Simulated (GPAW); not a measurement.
# Li chain with an H atom bridging one bond: current against bias, fitted and tested on a withheld row

System: Li chain with an H atom bridging one bond, 12 Li and 1 H in the cell. Cell as run: a = 9.000, b = 9.000, c = 35.600 Å, angles 90.0, 90.0, 90.0°, 13 atoms. From the study “Ballistic transport through a Li chain with an H atom bridging one bond, from relaxation to T(E)”.

Method: GPAW LCAO, PAW setups; relaxation of the junction within the symmetry of its start, lead ends held; GPAW LCAO, PAW setups; Landauer transmission from Green's functions with principal layers (ASE), zero bias (GPAW 26.7.0). Settings shared by all rows: DZP basis, PBE, grid spacing 0.2 Å, smearing width 0.1 eV, energies (-2, 2, 0.025) eV, broadening 0.0001 eV, 1×1×2 SCF mesh, 13 k-points along the leads, period 8.85 Å, temperature 300 K. The leads kept an estimated spacing and the cell its length, so the junction may be under some tension or compression. The geometry comes from the orbital basis, which tends to overbind, and kept the symmetry of the start, so a structure of lower symmetry may lie lower. The run had no spin polarisation, so a magnetic state, which chains and small molecules with open shells often have, wasn't tested. The currents use the zero-bias T(E) throughout, which holds only while the bias is small against the distance to the nearest feature.

Current through one cell, from the zero-bias transmission. not self-consistent under bias; the bias window is split evenly.

The table, with one value held back:

| bias (V) | current (μA) |
| --- | --- |
| 0.1 | 0.138 |
| 0.2 | 0.275 |
| 0.5 | 0.684 |
| 1 | 1.365 |
| 1.5 | ? |
| 2 | 3.059 |

Choose a law, fit it, and give the withheld current (bias = 1.5 V).

**Law.** With a transmission fixed at zero bias and a window split evenly, the current is odd in the bias: the first term is the conductance and the next ones follow the change of the transmission across the window. In symbols, I = c1 V + c3 V³ + c5 V⁵, with current in μA.

**Fit.** Least squares on 5 rows gives c1 = 1.37404, c3 = -0.025081 and c5 = 0.015987.

| bias (V) | computed | fit | computed − fit |
| --- | --- | --- | --- |
| 0.1 | 0.138 | 0.1374 | 0.0006 |
| 0.2 | 0.275 | 0.2746 | 0.0004 |
| 0.5 | 0.684 | 0.6844 | -0.0004 |
| 1 | 1.365 | 1.3649 | 0.0001 |
| 2 | 3.059 | 3.0590 | 0.0000 |

In this fit the linear term is a conductance of 0.0177 G₀ (G₀ = 77.48 μS).

**Prediction.** At bias = 1.5 V the law predicts 2.0978 μA. The computed value is 2.112 μA, 0.0142 above the prediction (0.7 % of it). The row lies between fitted rows, so this is an interpolation. The miss is 38 times the rms residual of the fit, 0.0004.

Measured cost: 31 s on 1 thread of Arm Neoverse V1, shared host (GPAW, transmission, PBE, LCAO, Li12H, 13 atoms, k-mesh 1×1×2, basis dzp, transverse mesh 1×1).

[Hosts, paths, dates, database ids (printed as entryN), source tags and the programs' standing remarks are cut or masked in the printed files.]
